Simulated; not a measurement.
Consider VO2 (1T sheet).

The cell holds 3 atoms: 1 V and 2 O. Its edges and angles: a = 2.785 Å, b = 2.785 Å, c = 28.557 Å, α = 90.0°, β = 90.0°, γ = 120.0°. Vacuum lies along c.

```xyz
3
Lattice="0.0000 1.9692 1.9692 1.9692 -1.9692 0.0000 16.4876 16.4876 -16.4876" Properties=species:S:1:pos:R:3
V     5.3055    5.3055   -5.3055
O     7.2061    5.2369   -5.2369
O     5.3740    5.3740   -3.4048
```

The structure was relaxed with LDA. The structure was generated from a model, not taken from a measurement. The runs that relaxed it are not among those shown. The program's search for lower electronic states was switched off, so nothing shows that the state found is the lowest. PAW set soft_2, made with PBE.

A constrained-RPA run (non-magnetic LDA; V t2g, bands v1 to c2, 6×6×1 mesh, medium accuracy) builds 3 functions on bands 1.8 eV wide, with 1.0 electrons in the window. The bare on-site interaction is 16.2 eV and the bare J 0.56 eV.

What U and J survive the screening?

On the V t2g shell, U = 4.23 eV (26 % of the bare value), U′ = 3.38 eV, J = 0.41 eV.

The parent state is non-magnetic and the interaction static (zero frequency); U depends on the window and the orbitals, so it belongs to this model alone.

Cost of the run (SCF and constrained RPA, LDA, VO2, 3 atoms, k-mesh 12×12×1, cutoff 420 eV, screening k-mesh 6×6×1): 45 s of wall time on 4 threads of Arm Neoverse V1, shared host.

[Paths, hosts, dates, memory and timing lines, banners, echoed tables and standing remarks are left out of the program output.]

[Logs are printed without paths, hosts, clocks, repeated set-up lines and the standing remarks that a program may print on its own settings, such as how far it seeks lower states.]

[Runs of the session that timed out or met a known fault of the program may be left out.]

[Hosts, paths, dates, database ids (printed as entryN), source tags and the programs' standing remarks are cut or masked in the printed files.]
